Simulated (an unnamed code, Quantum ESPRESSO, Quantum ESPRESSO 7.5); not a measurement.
## Ballistic transmission: 5 layers of LiF(001) between Al(100) leads

How well does the junction conduct in the ballistic limit? It is: 5 layers of LiF(001) between Al(100) leads.

Calculated with Quantum ESPRESSO 7.5; plane-wave DFT, PBE, GBRV ultrasoft pseudopotentials (cross-check by the unnamed code with PAW datasets).

### Step 1. Set-up

The cell holds 23 atoms: 13 Al, 5 F and 5 Li. Its edges and angles: a = 2.857 Å, b = 2.857 Å, c = 36.840 Å, α = 90.0°, β = 90.0°, γ = 90.0°. It derives from LiF. Regions: left lead, 6 atoms (6 Al); channel, 11 atoms (5 F, 5 Li and 1 Al); right lead, 6 atoms (6 Al). The structure is stacked along c, and the current runs across the ab planes.

This run has no spin polarisation although its electron count is odd. A spin-polarised state was not tried and may lie lower.

### Step 2. Ground state

One periodic cell holds a stretch of lead, the junction and more lead; the atoms stay as built.

Contents of scf.in:

```
&control
  prefix = 'scf'
  outdir = './out'
  pseudo_dir = './pseudo'
  calculation = 'scf'
  tprnfor = .true.
/
&system
  ibrav = 0
  nat = 23
  ntyp = 3
  ecutwfc = 40
  ecutrho = 200
  occupations = 'smearing'
  smearing = 'mv'
  degauss = 0.01
/
&electrons
  conv_thr = 1e-07
  mixing_beta = 0.25
  electron_maxstep = 120
  mixing_mode = 'local-TF'
/
ATOMIC_SPECIES
  Al  26.9815  al_pbe_v1.uspp.F.UPF
  F   18.9984  f_pbe_v1.4.uspp.F.UPF
  Li  6.9400  li_pbe_v1.4.uspp.F.UPF
CELL_PARAMETERS angstrom
  2.85671139599365 0.00000000000000 0.00000000000000
  0.00000000000000 2.85671139599365 0.00000000000000
  0.00000000000000 0.00000000000000 36.84000000000000
ATOMIC_POSITIONS crystal
  Al  0.000000000000 0.000000000000 0.000000000000
  Al  0.500000000000 0.500000000000 0.054831704669
  Al  0.000000000000 0.000000000000 0.109663409338
  Al  0.500000000000 0.500000000000 0.164495114007
  Al  0.000000000000 0.000000000000 0.219326818675
  Al  0.500000000000 0.500000000000 0.274158523344
  F   0.500000000000 0.500000000000 0.336590662324
  Li  0.000000000000 0.000000000000 0.336590662324
  F   0.000000000000 0.000000000000 0.390879478827
  Li  0.500000000000 0.500000000000 0.390879478827
  F   0.500000000000 0.500000000000 0.445168295331
  Li  0.000000000000 0.000000000000 0.445168295331
  F   0.000000000000 0.000000000000 0.499457111835
  Li  0.500000000000 0.500000000000 0.499457111835
  F   0.500000000000 0.500000000000 0.553745928339
  Li  0.000000000000 0.000000000000 0.553745928339
  Al  0.500000000000 0.500000000000 0.616178067318
  Al  0.000000000000 0.000000000000 0.671009771987
  Al  0.500000000000 0.500000000000 0.725841476656
  Al  0.000000000000 0.000000000000 0.780673181325
  Al  0.500000000000 0.500000000000 0.835504885993
  Al  0.000000000000 0.000000000000 0.890336590662
  Al  0.500000000000 0.500000000000 0.945168295331
K_POINTS automatic
  8 8 1 0 0 0
```

The run is started by

```sh
> OMP_NUM_THREADS=1 mpirun -n 2 pw.x -nk 2 -in scf.in > scf.out
```

The log of the run:

```text
Program PWSCF v.7.5 starts
[citation notice left out]

     Parallel version (MPI & OpenMP), running on       2 processor cores
     Number of MPI processes:                 2
     Threads/MPI process:                     1

     MPI processes distributed on     1 nodes
[...]
Current dimensions of program PWSCF are:
     Max number of different atomic species (ntypx) = 10
     Max number of k-points (npk) =  40000
     Max angular momentum in pseudopotentials (lmaxx) =  4
     Message from routine setup:
     using ibrav=0 with symmetry is DISCOURAGED, use correct ibrav instead

     K-points division:     npool     =       2
     Subspace diagonalization in iterative solution of the eigenvalue problem:
     a serial algorithm will be used

     G-vector sticks info
     --------------------
     sticks:   dense  smooth     PW     G-vecs:    dense   smooth      PW
     Sum         465     373    121                96825    69357   12519

     Using Slab Decomposition

     bravais-lattice index     =            0
     lattice parameter (alat)  =       5.3984  a.u.
     unit-cell volume          =    2028.8454 (a.u.)^3
     number of atoms/cell      =           23
     number of atomic types    =            3
     number of electrons       =        89.00
     number of Kohn-Sham states=           54
     kinetic-energy cutoff     =      40.0000  Ry
     charge density cutoff     =     200.0000  Ry
     scf convergence threshold =      1.0E-07
     mixing beta               =       0.2500
     number of iterations used =            8  local-TF  mixing
     Exchange-correlation=  SLA  PW   PBX  PBC
                           (   1   4   3   4   0   0   0)

     celldm(1)=   5.398402  celldm(2)=   0.000000  celldm(3)=   0.000000
     celldm(4)=   0.000000  celldm(5)=   0.000000  celldm(6)=   0.000000

     crystal axes: (cart. coord. in units of alat)
               a(1) = (   1.000000   0.000000   0.000000 )
               a(2) = (   0.000000   1.000000   0.000000 )
               a(3) = (   0.000000   0.000000  12.895947 )

     reciprocal axes: (cart. coord. in units 2 pi/alat)
               b(1) = (  1.000000  0.000000  0.000000 )
               b(2) = (  0.000000  1.000000  0.000000 )
               b(3) = (  0.000000  0.000000  0.077544 )

     PseudoPot. # 1 for Al read from file:
     ./pseudo/al_pbe_v1.uspp.F.UPF
     Pseudo is Ultrasoft + core correction, Zval =  3.0
     Generated by new atomic code, or converted to UPF format
     Using radial grid of  893 points,  3 beta functions with:
                l(1) =   0
                l(2) =   1
                l(3) =   2
     Q(r) pseudized with  8 coefficients,  rinner =    0.900   0.900   0.900
                                                       0.900   0.900

     PseudoPot. # 2 for F  read from file:
     ./pseudo/f_pbe_v1.4.uspp.F.UPF
     Pseudo is Ultrasoft, Zval =  7.0
     Generated by new atomic code, or converted to UPF format
     Using radial grid of  799 points,  4 beta functions with:
                l(1) =   0
                l(2) =   0
                l(3) =   1
                l(4) =   1
     Q(r) pseudized with  8 coefficients,  rinner =    0.950   0.950   0.950

     PseudoPot. # 3 for Li read from file:
     ./pseudo/li_pbe_v1.4.uspp.F.UPF
     Pseudo is Ultrasoft, Zval =  3.0
     Generated by new atomic code, or converted to UPF format
     Using radial grid of  751 points,  5 beta functions with:
                l(1) =   0
                l(2) =   0
                l(3) =   0
                l(4) =   1
                l(5) =   1
     Q(r) pseudized with 10 coefficients,  rinner =    1.150   1.150   1.150

     atomic species   valence    mass     pseudopotential
     Al                3.00    26.98150     Al( 1.00)
     F                 7.00    18.99840     F ( 1.00)
     Li                3.00     6.94000     Li( 1.00)

      8 Sym. Ops. (no inversion) found

   Cartesian axes

     site n.     atom                  positions (alat units)
         1        Al     tau(   1) = (   0.0000000   0.0000000   0.0000000  )
         2        Al     tau(   2) = (   0.5000000   0.5000000   0.7071068  )
         3        Al     tau(   3) = (   0.0000000   0.0000000   1.4142136  )
         4        Al     tau(   4) = (   0.5000000   0.5000000   2.1213203  )
         5        Al     tau(   5) = (   0.0000000   0.0000000   2.8284271  )
         6        Al     tau(   6) = (   0.5000000   0.5000000   3.5355339  )
         7        F      tau(   7) = (   0.5000000   0.5000000   4.3406555  )
         8        Li     tau(   8) = (   0.0000000   0.0000000   4.3406555  )
         9        F      tau(   9) = (   0.0000000   0.0000000   5.0407612  )
        10        Li     tau(  10) = (   0.5000000   0.5000000   5.0407612  )
        11        F      tau(  11) = (   0.5000000   0.5000000   5.7408669  )
        12        Li     tau(  12) = (   0.0000000   0.0000000   5.7408669  )
        13        F      tau(  13) = (   0.0000000   0.0000000   6.4409727  )
        14        Li     tau(  14) = (   0.5000000   0.5000000   6.4409727  )
        15        F      tau(  15) = (   0.5000000   0.5000000   7.1410784  )
        16        Li     tau(  16) = (   0.0000000   0.0000000   7.1410784  )
        17        Al     tau(  17) = (   0.5000000   0.5000000   7.9462000  )
        18        Al     tau(  18) = (   0.0000000   0.0000000   8.6533067  )
        19        Al     tau(  19) = (   0.5000000   0.5000000   9.3604135  )
        20        Al     tau(  20) = (   0.0000000   0.0000000  10.0675203  )
        21        Al     tau(  21) = (   0.5000000   0.5000000  10.7746271  )
        22        Al     tau(  22) = (   0.0000000   0.0000000  11.4817339  )
        23        Al     tau(  23) = (   0.5000000   0.5000000  12.1888407  )

     number of k points=    15  Marzari-Vanderbilt smearing, width (Ry)=  0.0100
                       cart. coord. in units 2pi/alat
        k(    1) = (   0.0000000   0.0000000   0.0000000), wk =   0.0312500
        k(    2) = (   0.0000000   0.1250000   0.0000000), wk =   0.1250000
        k(    3) = (   0.0000000   0.2500000   0.0000000), wk =   0.1250000
        k(    4) = (   0.0000000   0.3750000   0.0000000), wk =   0.1250000
        k(    5) = (   0.0000000  -0.5000000   0.0000000), wk =   0.0625000
        k(    6) = (   0.1250000   0.1250000   0.0000000), wk =   0.1250000
        k(    7) = (   0.1250000   0.2500000   0.0000000), wk =   0.2500000
        k(    8) = (   0.1250000   0.3750000   0.0000000), wk =   0.2500000
[...]
estimated scf accuracy    <       0.00007143 Ry

     iteration # 48     ecut=    40.00 Ry     beta= 0.25
[...]
total energy              =    -403.89993780 Ry
     estimated scf accuracy    <       0.00002833 Ry

     iteration # 49     ecut=    40.00 Ry     beta= 0.25
[...]
total energy              =    -403.89993932 Ry
     estimated scf accuracy    <       0.00002308 Ry

     iteration # 50     ecut=    40.00 Ry     beta= 0.25
[...]
total energy              =    -403.89994022 Ry
     estimated scf accuracy    <       0.00000698 Ry

     iteration # 51     ecut=    40.00 Ry     beta= 0.25
[...]
total energy              =    -403.89993976 Ry
     estimated scf accuracy    <       0.00000364 Ry

     iteration # 52     ecut=    40.00 Ry     beta= 0.25
[...]
total energy              =    -403.89993998 Ry
     estimated scf accuracy    <       0.00000135 Ry

     iteration # 53     ecut=    40.00 Ry     beta= 0.25
[...]
total energy              =    -403.89994006 Ry
     estimated scf accuracy    <       0.00000027 Ry

     iteration # 54     ecut=    40.00 Ry     beta= 0.25
[...]
total energy              =    -403.89994007 Ry
     estimated scf accuracy    <       0.00000011 Ry

     iteration # 55     ecut=    40.00 Ry     beta= 0.25
[...]
End of self-consistent calculation

          k = 0.0000 0.0000 0.0000 (  8749 PWs)   bands (ev):

   -39.4710 -39.4490 -39.4218 -39.3946 -39.3921 -18.5534 -18.4617 -18.3032
   -18.1095 -17.9429  -3.6191  -3.4570  -3.2121  -2.8826  -2.5014  -2.0505
    -1.5767  -1.4719  -0.8707  -0.8106  -0.0690   0.1193   0.4329   0.4329
     0.6048   0.6048   0.7725   0.8543   0.8543   1.0176   1.1179   1.1179
     1.3214   1.3214   1.5139   2.3966   3.4251   4.7536   5.2550   6.9777
     8.2903   9.6217  10.8911  10.9327  12.1545  12.4189  12.8578  13.0157
    13.1179  13.1180  13.2565  13.2619  13.2628  13.4823

          k = 0.0000 0.1250 0.0000 (  8745 PWs)   bands (ev):

   -39.4657 -39.4451 -39.4197 -39.3927 -39.3906 -18.5160 -18.4322 -18.2852
   -18.1045 -17.9485  -3.3359  -3.1745  -2.9311  -2.6052  -2.2309  -1.8046
    -1.3744  -1.3120  -0.7028  -0.6961   0.0544   0.0659   0.2757   0.4925
     0.5006   0.6612   0.7303   0.7986   0.8812   0.8937   1.1383   1.1650
     1.2276   1.3266   1.7232   2.6509   3.6815   5.0052   5.5035   7.2343
     8.5342   9.6327   9.7772   9.7959  10.1214  10.3009  10.6898  11.1282
    11.1769  11.2264  11.7857  12.2282  12.4803  12.6331

          k = 0.0000 0.2500 0.0000 (  8719 PWs)   bands (ev):

   -39.4520 -39.4355 -39.4157 -39.3884 -39.3870 -18.4143 -18.3543 -18.2414
   -18.0984 -17.9729  -2.4892  -2.3307  -2.0949  -1.7887  -1.4632  -1.1835
    -0.9297  -0.9190  -0.4975  -0.4556  -0.0772   0.0173   0.1368   0.4163
     0.4364   0.6822   0.8084   0.8968   0.9904   0.9967   1.1444   1.1799
     1.3242   1.6189   2.4567   3.4114   4.4465   5.7126   6.2196   6.2889
     6.4472   6.6690   6.9993   7.3881   7.8936   8.0597   8.4977   9.1761
     9.3477   9.9280  10.6736  10.7383  11.5436  11.7995

          k = 0.0000 0.3750 0.0000 (  8661 PWs)   bands (ev):

   -39.4353 -39.4257 -39.4149 -39.3845 -39.3831 -18.2776 -18.2560 -18.1960
   -18.1113 -18.0322  -1.0956  -1.0417  -0.9946  -0.9088  -0.8667  -0.7615
    -0.6068  -0.5269  -0.3102  -0.1782  -0.0695   0.3104   0.4602   0.7358
     0.9179   0.9722   0.9736   0.9878   1.0897   1.1939   1.2717   1.3730
     2.0816   2.8690   3.3127   3.4682   3.7088   3.7150   4.1165   4.4782
     4.7330   4.9988   5.6170   5.7543   6.3135   7.0034   7.0899   7.4749
     7.9277   8.8561   9.3333   9.8412  10.6007  10.9167

          k = 0.0000-0.5000 0.0000 (  8662 PWs)   bands (ev):

   -39.4221 -39.4214 -39.4210 -39.3829 -39.3814 -18.1882 -18.1862 -18.1454
   -18.1348 -18.1316  -1.0736  -1.0584  -0.8539  -0.8383  -0.5484  -0.2252
     0.1399   0.3865   0.8488   0.8556   0.8595   0.9203   1.0268   1.0368
     1.1148   1.1164   1.1380   1.1456   1.1470   1.2849   1.2902   1.6362
     1.6460   2.0482   2.0534   2.5428   2.6059   3.0963   3.3361   3.9002
     3.9784   4.7021   4.7510   5.5651   5.6018   6.5196   6.5454   7.5375
     7.5623   8.7152   8.7448   9.1842   9.2101  11.1027

          k = 0.1250 0.1250 0.0000 (  8725 PWs)   bands (ev):

   -39.4607 -39.4414 -39.4178 -39.3908 -39.3890 -18.4779 -18.4014 -18.2652
   -18.0963 -17.9499  -3.0532  -2.8925  -2.6509  -2.3295  -1.9643  -1.5740
    -1.1893  -1.1510  -0.5855  -0.5277   0.0764   0.1116   0.2079   0.3134
     0.5454   0.6068   0.6070   0.8243   0.8568   0.9186   1.0287   1.1606
     1.2607   1.2785   1.9631   2.9056   3.9396   5.2577   5.7539   7.4928
     8.7889   9.3251   9.4784   9.7117  10.0309  10.0912  10.4081  10.8118
    10.9006  10.9757  11.2033  11.2411  11.3806  11.4893

[...]
the Fermi energy is     7.4633 ev

!    total energy              =    -403.89994006 Ry
     estimated scf accuracy    <       0.00000006 Ry
     smearing contrib. (-TS)   =       0.00099682 Ry
     internal energy E=F+TS    =    -403.90093688 Ry

     The total energy is F=E-TS. E is the sum of the following terms:
     one-electron contribution =   -3334.35375660 Ry
     hartree contribution      =    1707.10434112 Ry
     xc contribution           =    -120.37769608 Ry
     ewald contribution        =    1343.72617468 Ry

     convergence has been achieved in  55 iterations

     Forces acting on atoms (cartesian axes, Ry/au):

     atom    1 type  1   force =     0.00000000    0.00000000    0.00382766
     atom    2 type  1   force =     0.00000000    0.00000000   -0.00252260
     atom    3 type  1   force =     0.00000000    0.00000000   -0.00355406
     atom    4 type  1   force =     0.00000000    0.00000000    0.00633807
     atom    5 type  1   force =     0.00000000    0.00000000   -0.00908537
     atom    6 type  1   force =     0.00000000    0.00000000   -0.02247296
     atom    7 type  2   force =     0.00000000    0.00000000    0.02473592
     atom    8 type  3   force =     0.00000000    0.00000000   -0.00352250
     atom    9 type  2   force =     0.00000000    0.00000000   -0.00009903
     atom   10 type  3   force =     0.00000000    0.00000000    0.00135509
     atom   11 type  2   force =     0.00000000    0.00000000   -0.00002204
     atom   12 type  3   force =     0.00000000    0.00000000    0.00007218
     atom   13 type  2   force =     0.00000000    0.00000000    0.00018374
     atom   14 type  3   force =     0.00000000    0.00000000   -0.00146348
     atom   15 type  2   force =     0.00000000    0.00000000   -0.02474711
     atom   16 type  3   force =     0.00000000    0.00000000    0.00350257
     atom   17 type  1   force =     0.00000000    0.00000000    0.02247362
     atom   18 type  1   force =     0.00000000    0.00000000    0.00908595
     atom   19 type  1   force =     0.00000000    0.00000000   -0.00634215
     atom   20 type  1   force =     0.00000000    0.00000000    0.00356281
     atom   21 type  1   force =     0.00000000    0.00000000    0.00251125
     atom   22 type  1   force =     0.00000000    0.00000000   -0.00381129
     atom   23 type  1   force =     0.00000000    0.00000000   -0.00000628

     Total force =     0.050752     Total SCF correction =     0.000439

[...]
=------------------------------------------------------------------------------=
   JOB DONE.
=------------------------------------------------------------------------------=
```

Elapsed: 8.3 min, on 2 MPI ranks of Intel Xeon Platinum 8375C at 2.90GHz (Ice Lake), shared host; peak memory 0.52 GiB.

Read from the output:

| Quantity | Value |
| --- | --- |
| free energy | -5495.3386 eV |
| Fermi energy | 7.463 eV |

The program's own clock; routines nest. Time by routine:

```
     routine  wall time (s)   calls
       PWSCF          499.7       1
   electrons          492.6       1
     c_bands          424.4      55
     cegterg          397.7     442
       h_psi          276.6    2896
    vloc_psi          212.8    2896
        fftw          201.2  192296
    sum_band          46.58      55
      calbec          40.75    3368
h_psi:calbec          32.13    2896
  add_vuspsi          29.77    2896
       s_psi          29.63    2896
     mix_rho          10.78      55
   init_us_2           8.46     896
```

The run needed 55 iterations to bring the estimated error under 1e-07 Ry; the largest force on any atom, held or free, is 0.64 eV/Å.

(Part 1 of 5 ends here.)

[Logs are printed without paths, hosts, clocks, repeated set-up lines and the standing remarks that a program may print on its own settings, such as how far it seeks lower states.]

[Hosts, paths, dates, database ids (printed as entryN), source tags and the programs' standing remarks are cut or masked in the printed files.]

[Maps of the electrostatic potential energy from the unnamed code leave out the sawtooth potential of an applied field or a dipole correction, so their vacuum need not be flat; planar profiles and work functions include it.]
